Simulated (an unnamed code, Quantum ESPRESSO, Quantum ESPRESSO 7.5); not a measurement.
# Gate doping of honeycomb AlAs, 1 layer

How rigid are the bands of honeycomb AlAs, 1 layer under field-effect doping?

Program: Quantum ESPRESSO 7.5. Level of theory: plane-wave DFT, PBE, GBRV ultrasoft pseudopotentials (geometry by the unnamed code with PAW datasets; geometry under PBE). Results are calculated unless marked as measured.

## Step 1: The starting structure

The cell holds 2 atoms: 1 As and 1 Al. Its edges and angles: a = 4.070 Å, b = 4.070 Å, c = 22.500 Å, α = 90.0°, β = 90.0°, γ = 120.0°. It derives from AlAs. Vacuum lies along c.

This sheet is a model structure: its symmetry is held, and its stability is not tested here.

## Step 2: Relaxation with the unnamed code

The geometry comes first, from a plane-wave PAW code, so that the later runs on this slab share one structure.

Input file input.yaml:

```yaml
crystal:
  lattice:
    - [4.07, 0.0, 0.0]
    - [-2.035, 3.5247233934, 0.0]
    - [0.0, 0.0, 22.5]
  atoms:
    - { symbol: As, position: [0.6666666667, 0.3333333333, 0.4888888889] }
    - { symbol: Al, position: [0.3333333333, 0.6666666667, 0.5111111111] }
kpoints:
  mp_grid: { grid: [12, 12, 1] }
hamiltonian:
  xc: pbe
scf:
  occupations: { method: fermi_dirac, width: 0.05 }
  convergence: { dr2_threshold: 1.0e-08 }
efield:
  axis: 3
  dipole_correction: true
  ramp_position: 0.97
  ramp_width: 0.04
relax:
  f_tol: 0.01
  cell: { fix: [c, alpha, beta] }
output:
  write_potential: true
  write_density: true
  volumetric_format: npy
```

Command:

```sh
$ dft run input.yaml --threads 4 --pin off --max-ram 8192MiB --backend cpu --events-out ev --progress --plain --runs-dir out
```

Numbers of over 12 decimals in the logs are rounded to 6 here.

Output:

```text
Warning: relax.cell: scf.convergence.dr2_threshold = 1e-8 eV is looser than the 2e-10 eV advised for a relaxation that steers and ends on the stress (1e-10 eV for each atom of the cell: 2). What an SCF threshold leaves in a stress goes as its square root, and in the free energy as the threshold itself, and one threshold admits the most on a small cell: [figures from the program's tests cut] Set scf.convergence.dr2_threshold to 2e-10 eV or tighter. The threshold is an SCF's pass mark: one that does not reach it within its budget of iterations ends unconverged, or closes short of it on a stop that the run arms, and scf.convergence.dr2_threshold's page says what that costs each kind of run
Engine: dft, aarch64-unknown-linux-gnu
Pseudopotentials: kind: paw
Pseudopotential: As, paw, valence charge 15, recommended cutoff 420 eV (normal), As.paw
Pseudopotential: Al, paw, valence charge 3, recommended cutoff 420 eV (normal), Al.paw
Functional definition: PBE
  parameter kappa = 0.804
  parameter beta = 0.066725
  exchange = pbe_x(kappa = kappa, mu = beta*pi^2/3)
  correlation = pbe_c(beta = beta)
Crystal: 2 atoms, lattice volume = 322.777 Å³
Basis set: ecut = 420 eV, 6291 PW (Γ), exchange–correlation on 60×60×320 points (8 copies of the dense FFT grid, shifted against one another)
Bands: 13, of which v1, the nominal top of the filled ones, is band 9 counted from 1 (8 counted from 0)
Symmetry: 6 space group operations
Space group: P3m1 (ITA 156), of the structure as read, at distance tolerance 6.9e-5 Å
k-points: 19 of 144 (time reversal used)
Non-local potential: As, projectors of the file, l = 0: 2, l = 1: 2, l = 2: 3, l = 3: 1
Non-local potential: Al, projectors of the file, l = 0: 2, l = 1: 2, l = 2: 1
PAW form: soft (Blöchl's): semilocal exchange-correlation on the pseudo side does not see the compensation charge
PAW one-centre angular grid: As, 590 points (default); XC on 64 Gauss nodes
PAW one-centre angular grid: Al, 110 points (default); XC on 64 Gauss nodes
Initial density: superposition of atomic densities (neutral atoms: chi_scale 0, normalization atom), corrected by the library's trained network
Initial wavefunctions: pseudopotential atomic-orbital guess
Functional: x = pbe(κ = 0.804, μ = 0.219515), c = pbe(β = 0.066725)
SCF iter   1: F=—  HF=-5393.600429 eV  |F-HF|=—  |Δ(HF+E_count)|=         —  Δρ=1.61e-3  dr2=1.41e-2  ethr=1.77e-3  p=0.064 e·Å  D=3.57e-2 V/Å  ΔV_dip=-0.80 eV  dr2_dipole=3.72e-5  V_vac-E_F(+/−)=3.75/4.55 eV  ⟨swp⟩=6.9  Hψ=1755  notcnv=0
efield: sawtooth ramp at fractional position 0.9700 (set: `efield.ramp_position`, or a place that a band, a saddle search or an elastic batch's reference lends), width 0.0400; the density the first Hamiltonian is built on has a dipole p = 0.064 e·Å; the dipole correction subtracts the counter field D = 3.57e-2 V/Å, which shifts the + side's vacuum level by -0.80 eV against the − side's; the planar-averaged density in the ramp window peaks in size at 5.6e-7 e/Å³
preconditioner: auto → none  [insulator: Δε(μ)=1.684 eV  Ē_g=8.471 eV  σ=0.050 eV  W_gap=1.00  n_scr=12 (ndim 8)  ℏωp=5.8 eV  f_vac=0.775  D(μ)=0.00/eV (n_scr^D=0)  ε∞_Penn≈1.5]
SCF iter   2: F=—  HF=-5393.602684 eV  |F-HF|=—  |Δ(HF+E_count)|=   2.26e-3  Δρ=7.14e-4  dr2=4.60e-3  ethr=7.81e-5  p=0.058 e·Å  D=3.25e-2 V/Å  ΔV_dip=-0.73 eV  dr2_dipole=5.92e-4  V_vac-E_F(+/−)=3.91/4.64 eV  ⟨swp⟩=2.8  Hψ=554  notcnv=0
SCF iter   3: F=—  HF=-5393.603775 eV  |F-HF|=—  |Δ(HF+E_count)|=   1.09e-3  Δρ=4.67e-4  dr2=4.55e-3  ethr=2.56e-5  p=0.078 e·Å  D=4.37e-2 V/Å  ΔV_dip=-0.98 eV  dr2_dipole=6.22e-4  V_vac-E_F(+/−)=3.79/4.77 eV  ⟨swp⟩=2.8  Hψ=398  notcnv=0
SCF iter   4: F=—  HF=-5393.603147 eV  |F-HF|=—  |Δ(HF+E_count)|=   6.27e-4  Δρ=1.60e-4  dr2=8.36e-5  ethr=2.53e-5  p=0.068 e·Å  D=3.83e-2 V/Å  ΔV_dip=-0.86 eV  dr2_dipole=2.74e-6  V_vac-E_F(+/−)=3.87/4.73 eV  ⟨swp⟩=2.1  Hψ=359  notcnv=0
SCF iter   5: F=—  HF=-5393.603289 eV  |F-HF|=—  |Δ(HF+E_count)|=   1.42e-4  Δρ=4.74e-5  dr2=5.50e-6  ethr=4.65e-7  p=0.069 e·Å  D=3.88e-2 V/Å  ΔV_dip=-0.87 eV  dr2_dipole=5.86e-8  V_vac-E_F(+/−)=3.87/4.74 eV  ⟨swp⟩=2.2  Hψ=387  notcnv=0
SCF iter   6: F=—  HF=-5393.603310 eV  |F-HF|=—  |Δ(HF+E_count)|=   2.14e-5  Δρ=5.63e-6  dr2=1.63e-7  ethr=3.06e-8  p=0.069 e·Å  D=3.89e-2 V/Å  ΔV_dip=-0.88 eV  dr2_dipole=5.15e-9  V_vac-E_F(+/−)=3.87/4.74 eV  ⟨swp⟩=2.1  Hψ=384  notcnv=0
SCF iter   7: F=-5393.603310 eV  HF=-5393.603310 eV  |F-HF|=1.52e-8  |Δ(HF+E_count)|=   3.60e-8  Δρ=1.60e-6  dr2=6.41e-9  ethr=5.56e-11  p=0.069 e·Å  D=3.89e-2 V/Å  ΔV_dip=-0.88 eV  dr2_dipole=1.69e-11  V_vac-E_F(+/−)=3.87/4.74 eV  ⟨swp⟩=7.4  Hψ=1518  notcnv=0
SCF 1 converged in 7 iterations: F = -5393.603310 eV  dr2 = 6.41e-9
  greatest PAW one-centre occupation: 0.999 electrons in one spin orbital (limit 2), on the As atom at site 0 (counted from 0), in its partial waves of l = 2
relax step   1: F+E_penalty+E_count = -5393.60331034 eV  Δ(F+E_penalty+E_count) = +0.000e0 eV  max|allowed force component| = 1.097e-1 eV/Å  Δτ_max = 0.0000 Å  P = -0.135 GPa  Ω = 322.777 Å³  fix = [c, alpha, beta]  reactions: c -0.027 GPa  (7 SCF iters, accepted)
Crystal: 2 atoms, lattice volume = 321.464 Å³
Initial density: handed on by an earlier stage of this run
Initial wavefunctions: those handed on with the density
iter 1 solved again at ethr=1.58e-6 eV; its pass at ethr=3.10e-3 eV (dr2=2.85e-4 eV) is discarded
SCF iter   1: F=—  HF=-5393.606503 eV  |F-HF|=—  |Δ(HF+E_count)|=         —  Δρ=2.28e-4  dr2=2.63e-4  ethr=1.58e-6  p=0.069 e·Å  D=3.89e-2 V/Å  ΔV_dip=-0.88 eV  dr2_dipole=1.23e-5  V_vac-E_F(+/−)=3.87/4.75 eV  ⟨swp⟩=2.8  Hψ=1841  notcnv=0
efield: sawtooth ramp at fractional position 0.9700 (set: `efield.ramp_position`, or a place that a band, a saddle search or an elastic batch's reference lends), width 0.0400; the density the first Hamiltonian is built on has a dipole p = 0.069 e·Å; the dipole correction subtracts the counter field D = 3.89e-2 V/Å, which shifts the + side's vacuum level by -0.88 eV against the − side's; the planar-averaged density in the ramp window peaks in size at 1.1e-7 e/Å³
preconditioner: auto → none  [insulator: Δε(μ)=1.720 eV  Ē_g=8.599 eV  σ=0.050 eV  W_gap=1.00  n_scr=12 (ndim 8)  ℏωp=5.9 eV  f_vac=0.773  D(μ)=0.00/eV (n_scr^D=0)  ε∞_Penn≈1.5]
SCF iter   2: F=—  HF=-5393.606456 eV  |F-HF|=—  |Δ(HF+E_count)|=   4.67e-5  Δρ=9.81e-5  dr2=6.83e-5  ethr=1.46e-6  p=0.066 e·Å  D=3.71e-2 V/Å  ΔV_dip=-0.83 eV  dr2_dipole=6.67e-6  V_vac-E_F(+/−)=3.88/4.72 eV  ⟨swp⟩=2.0  Hψ=317  notcnv=0
[...]
preconditioner: auto → none  [insulator: Δε(μ)=1.713 eV  Ē_g=8.640 eV  σ=0.050 eV  W_gap=1.00  n_scr=12 (ndim 8)  ℏωp=5.9 eV  f_vac=0.773  D(μ)=0.00/eV (n_scr^D=0)  ε∞_Penn≈1.5]
SCF iter   2: F=—  HF=-5393.607690 eV  |F-HF|=—  |Δ(HF+E_count)|=   3.17e-5  Δρ=1.28e-4  dr2=2.04e-4  ethr=2.03e-6  p=0.061 e·Å  D=3.45e-2 V/Å  ΔV_dip=-0.78 eV  dr2_dipole=2.53e-5  V_vac-E_F(+/−)=3.92/4.69 eV  ⟨swp⟩=2.0  Hψ=315  notcnv=0
SCF iter   3: F=—  HF=-5393.607665 eV  |F-HF|=—  |Δ(HF+E_count)|=   2.58e-5  Δρ=8.00e-5  dr2=5.97e-5  ethr=1.13e-6  p=0.064 e·Å  D=3.63e-2 V/Å  ΔV_dip=-0.82 eV  dr2_dipole=8.79e-6  V_vac-E_F(+/−)=3.90/4.71 eV  ⟨swp⟩=2.0  Hψ=288  notcnv=0
SCF iter   4: F=—  HF=-5393.607655 eV  |F-HF|=—  |Δ(HF+E_count)|=   9.77e-6  Δρ=4.08e-5  dr2=8.79e-6  ethr=3.32e-7  p=0.063 e·Å  D=3.58e-2 V/Å  ΔV_dip=-0.80 eV  dr2_dipole=9.88e-7  V_vac-E_F(+/−)=3.91/4.71 eV  ⟨swp⟩=1.9  Hψ=269  notcnv=0
SCF iter   5: F=—  HF=-5393.607659 eV  |F-HF|=—  |Δ(HF+E_count)|=   3.91e-6  Δρ=1.13e-5  dr2=5.44e-7  ethr=4.88e-8  p=0.063 e·Å  D=3.55e-2 V/Å  ΔV_dip=-0.80 eV  dr2_dipole=4.59e-8  V_vac-E_F(+/−)=3.91/4.71 eV  ⟨swp⟩=2.0  Hψ=282  notcnv=0
SCF iter   6: F=—  HF=-5393.607659 eV  |F-HF|=—  |Δ(HF+E_count)|=   2.12e-7  Δρ=1.74e-6  dr2=1.09e-8  ethr=3.02e-9  p=0.063 e·Å  D=3.55e-2 V/Å  ΔV_dip=-0.80 eV  dr2_dipole=6.50e-10  V_vac-E_F(+/−)=3.91/4.71 eV  ⟨swp⟩=2.0  Hψ=319  notcnv=0
SCF iter   7: F=-5393.607659 eV  HF=-5393.607659 eV  |F-HF|=1.09e-10  |Δ(HF+E_count)|=   1.10e-8  Δρ=1.94e-7  dr2=1.98e-10  ethr=5.56e-11  p=0.063 e·Å  D=3.55e-2 V/Å  ΔV_dip=-0.80 eV  dr2_dipole=2.59e-14  V_vac-E_F(+/−)=3.91/4.71 eV  ⟨swp⟩=8.5  Hψ=1254  notcnv=0
SCF 3 converged in 7 iterations: F = -5393.607659 eV  dr2 = 1.98e-10
relax step   3: F+E_penalty+E_count = -5393.60765891 eV  Δ(F+E_penalty+E_count) = -1.208e-3 eV  max|allowed force component| = 8.041e-3 eV/Å  Δτ_max = 0.0152 Å  P = +0.003 GPa  Ω = 320.674 Å³  energy of the carried Pulay correction = +5.312e-5 eV  fix = [c, alpha, beta]  reactions: c -0.002 GPa  (7 SCF iters, accepted)
[...]
relax step   4: F+E_penalty+E_count = -5393.60768908 eV  Δ(F+E_penalty+E_count) = -3.017e-5 eV  max|allowed force component| = 1.237e-3 eV/Å  Δτ_max = 0.0034 Å  P = +0.001 GPa  Ω = 320.893 Å³  energy of the carried Pulay correction = +4.755e-5 eV  fix = [c, alpha, beta]  reactions: c -0.000 GPa  (5 SCF iters, accepted)
Initial wavefunctions: pseudopotential atomic-orbital guess (no wavefunctions were taken with the density)
iter 1 solved again at ethr=3.74e-7 eV; its pass at ethr=3.10e-3 eV (dr2=6.73e-5 eV) is discarded
SCF iter   1: F=—  HF=-5393.607641 eV  |F-HF|=—  |Δ(HF+E_count)|=         —  Δρ=2.48e-6  dr2=1.45e-8  ethr=3.74e-7  p=0.062 e·Å  D=3.49e-2 V/Å  ΔV_dip=-0.79 eV  dr2_dipole=1.25e-10  V_vac-E_F(+/−)=3.92/4.71 eV  ⟨swp⟩=3.7  Hψ=2511  notcnv=0
efield: sawtooth ramp at fractional position 0.9700 (set: `efield.ramp_position`, or a place that a band, a saddle search or an elastic batch's reference lends), width 0.0400; the density the first Hamiltonian is built on has a dipole p = 0.062 e·Å; the dipole correction subtracts the counter field D = 3.49e-2 V/Å, which shifts the + side's vacuum level by -0.79 eV against the − side's; the planar-averaged density in the ramp window peaks in size at 1.2e-7 e/Å³
eigensolver tolerance schedule: the retry pair's looser diagonalisation over-reported the residual by 4655.28 of it (diagonalisation noise at 1.28 of the residual, at the tolerance the schedule requests for it); recorded, not acted on — ethr = c·dr2/N_el stays at c = 1.0e-1
preconditioner: auto → none  [insulator: Δε(μ)=1.696 eV  Ē_g=8.645 eV  σ=0.050 eV  W_gap=1.00  n_scr=12 (ndim 8)  ℏωp=5.9 eV  f_vac=0.773  D(μ)=0.00/eV (n_scr^D=0)  ε∞_Penn≈1.5]
SCF iter   2: F=—  HF=-5393.607641 eV  |F-HF|=—  |Δ(HF+E_count)|=   1.98e-7  Δρ=1.27e-6  dr2=6.81e-9  ethr=5.56e-11  p=0.062 e·Å  D=3.49e-2 V/Å  ΔV_dip=-0.79 eV  dr2_dipole=4.14e-10  V_vac-E_F(+/−)=3.92/4.71 eV  ⟨swp⟩=10.2  Hψ=2022  notcnv=0
SCF iter   3: F=-5393.607641 eV  HF=-5393.607641 eV  |F-HF|=2.25e-9  |Δ(HF+E_count)|=   3.13e-9  Δρ=7.55e-7  dr2=4.85e-9  ethr=3.78e-11  p=0.062 e·Å  D=3.49e-2 V/Å  ΔV_dip=-0.79 eV  dr2_dipole=6.19e-10  V_vac-E_F(+/−)=3.92/4.71 eV  ⟨swp⟩=6.2  Hψ=1399  notcnv=0
SCF 5 converged in 3 iterations: F = -5393.607641 eV  dr2 = 4.85e-9
relax step   5: F+E_penalty+E_count = -5393.60764096 eV  Δ(F+E_penalty+E_count) = +4.812e-5 eV  max|allowed force component| = 1.271e-3 eV/Å  Δτ_max = 0.0000 Å  P = +0.001 GPa  Ω = 320.893 Å³  fix = [c, alpha, beta]  reactions: c -0.000 GPa  stress off target by 1.37e-3 GPa on what of the cell is left free  SCF on the basis re-selected at this cell (its energy is not comparable with the rows above)  (3 SCF iters)
basis re-selected at this cell: Δ(F+E_penalty+E_count) = +4.812e-5 eV, ΔP = -0.000 GPa vs the last step (what re-selecting the basis moved, of the pressure what is left beyond the Pulay correction that the steps carried, after the strain that the cell walked since its last selection, with what the two solves' SCF thresholds leave and, on support functions, any second-order correction that the steps lacked; it is no m [...]
SCF converged after 3 iterations
Free energy (F): -5393.607641 eV
Harris-Foulkes:  -5393.607641 eV  (|F-HF|=2.25e-9)
Internal energy: -5393.607641 eV  (E = F + TS)
E sigma→0 (E₀):  -5393.607641 eV
Fermi energy:    -2.696988 eV
Dipole field:    D = 0.034919 V/Å  (p = 0.061924 e·Å, saw-weighted, corrected)
Work function:   Φ+ = 3.9233 eV   Φ− = 4.7090 eV
Levels:          The Fermi level and band energies are counted from a zero that moves with the ramp; work functions are not
--- Per-component energies (eV) ---
  E_band       = -439.984401
  E_kinetic    = 124.048491
  E_local      = -8528.354742  (includes V_loc(G=0)·N_el)
  E_nonlocal   = -659.851271
  E_hartree    = 4251.194309
  E_xc         = -117.398773
  E_vxc        = -106.054695  (∫ρ·V_xc dr)
  E_paw        = -2302.844539  (= ΣΔE_a)
  E_vpaw       = 227.884279  (= ΣTr[D̂ρ^β])
  E_aug_tail   = 0.000006  (compensation charges beyond the density's cutoff)
  E_efield     = 0.001081  (sawtooth field / dipole correction)
  E_vefield    = -0.047255  (∫n·V_field dr)
  E_ewald      = 1839.597797
  E_smearing   = -0.000000  (= −TS)
  E_closure    = 0.000000  (closes the sum)
  Σ components = -5393.607641   (vs F -5393.607641, Δ=0.00e0)
--- Forces (eV/Å), atoms counted from 1 ---
  atom   1  As     0.00000000     0.00000000     0.00129765
  atom   2  Al     0.00000000    -0.00000000    -0.00124367
  max |Σ_I F_I| component: 5.40e-5 eV/Å
--- Stress (GPa, compression-positive) ---
        0.001371      -0.000000       0.000000
       -0.000000       0.001371      -0.000000
        0.000000      -0.000000      -0.000260
  P = ⅓ Tr σ = 0.0008 GPa (0.008 kbar)
--- Band table (eV; the first three rows and the last of 19) ---
  k-point 0: bands = [... 5 lower, -14.4353, -5.6069, -4.1570, -4.1570, -1.8791, 0.1514, 1.1460, 1.1460]
  k-point 1: bands = [... 5 lower, -14.3804, -5.5877, -4.6863, -4.2556, -1.4180, 0.2589, 1.0527, 1.3888]
  k-point 2: bands = [... 5 lower, -14.2213, -5.9869, -5.1401, -4.4965, -0.8952, 0.2939, 1.3380, 1.7387]
  k-point 18: bands = [... 5 lower, -13.1689, -8.5021, -6.7766, -3.5755, -1.4171, 1.4570, 2.6907, 3.3640]
--- Relaxed structure (4 steps of the walk, 4 accepted, 1 SCFs on fresh bases) ---
  F+E_penalty+E_count = -5393.60764096 eV   max|allowed force component| = 1.271e-3 eV/Å   (the final SCF, on the basis selected at the relaxed cell)
  cell:  # Å, volume = 320.8933 Å³
    - [4.058110, 0, 0]
    - [-2.029055, 3.514426, 0]
    - [0, 0, 22.5]
  atoms:
    - { symbol: As, position: [0.666667, 0.333333, 0.490242] }
    - { symbol: Al, position: [0.333333, 0.666667, 0.509758] }
```

It took 8 s on 4 threads of Arm Neoverse V2, shared host; peak memory 0.56 GiB; 29 s of CPU time.

Relaxation path:

```csv
step,energy less that of the first step (eV),largest force component (eV/Å),pressure (GPa),volume (Å³)
1,0.0000,0.1097,-0.14,322.78
2,-0.0031,0.0586,-0.06,321.46
3,-0.0043,0.0080,0.00,320.67
4,-0.0044,0.0012,0.00,320.89
5*,-0.0043,0.0013,0.00,320.89
```

Relaxation steps marked * repeat the geometry before them on a plane-wave basis chosen anew for their cell, so energy and pressure can jump there.

Forces are held to the 6 operations that the run works with; a distortion that breaks them can't arise in this run.

```csv
cell as run,before,after,change
a (Å),4.070,4.058,-0.3 %
b (Å),4.070,4.058,-0.3 %
```

The atoms that moved most (Å, along periodic axes as changes of fractional coordinates times the final cell, across vacuum about the mean position):

```csv
atom,dx,dy,dz,length
As1,0.000,0.000,0.030,0.030
Al2,0.000,0.000,-0.030,0.030
```

The relaxed structure:

```
As Al
1.0
     4.05811    0.00000    0.00000
    -2.02905    3.51443    0.00000
     0.00000    0.00000   22.50000
As Al
1 1
Direct
  0.66667 0.33333 0.49024
  0.33333 0.66667 0.50976
```

This step gave:

* free energy: -5393.6076 eV
* Fermi energy: -2.697 eV
* gap by band count: 1.696 eV
* symmetry operations: 6
* dipole along the normal: 0.06192 e·Å
* vacuum level at the upper face over a Fermi level inside the gap: 3.923 eV
* vacuum level at the lower face over a Fermi level inside the gap: 4.709 eV

(Part 1 of 7 ends here.)

[Logs are printed without paths, hosts, clocks, repeated set-up lines and the standing remarks that a program may print on its own settings, such as how far it seeks lower states.]

[Hosts, paths, dates, database ids (printed as entryN), source tags and the programs' standing remarks are cut or masked in the printed files.]

[Maps of the electrostatic potential energy from the unnamed code leave out the sawtooth potential of an applied field or a dipole correction, so their vacuum need not be flat; planar profiles and work functions include it.]
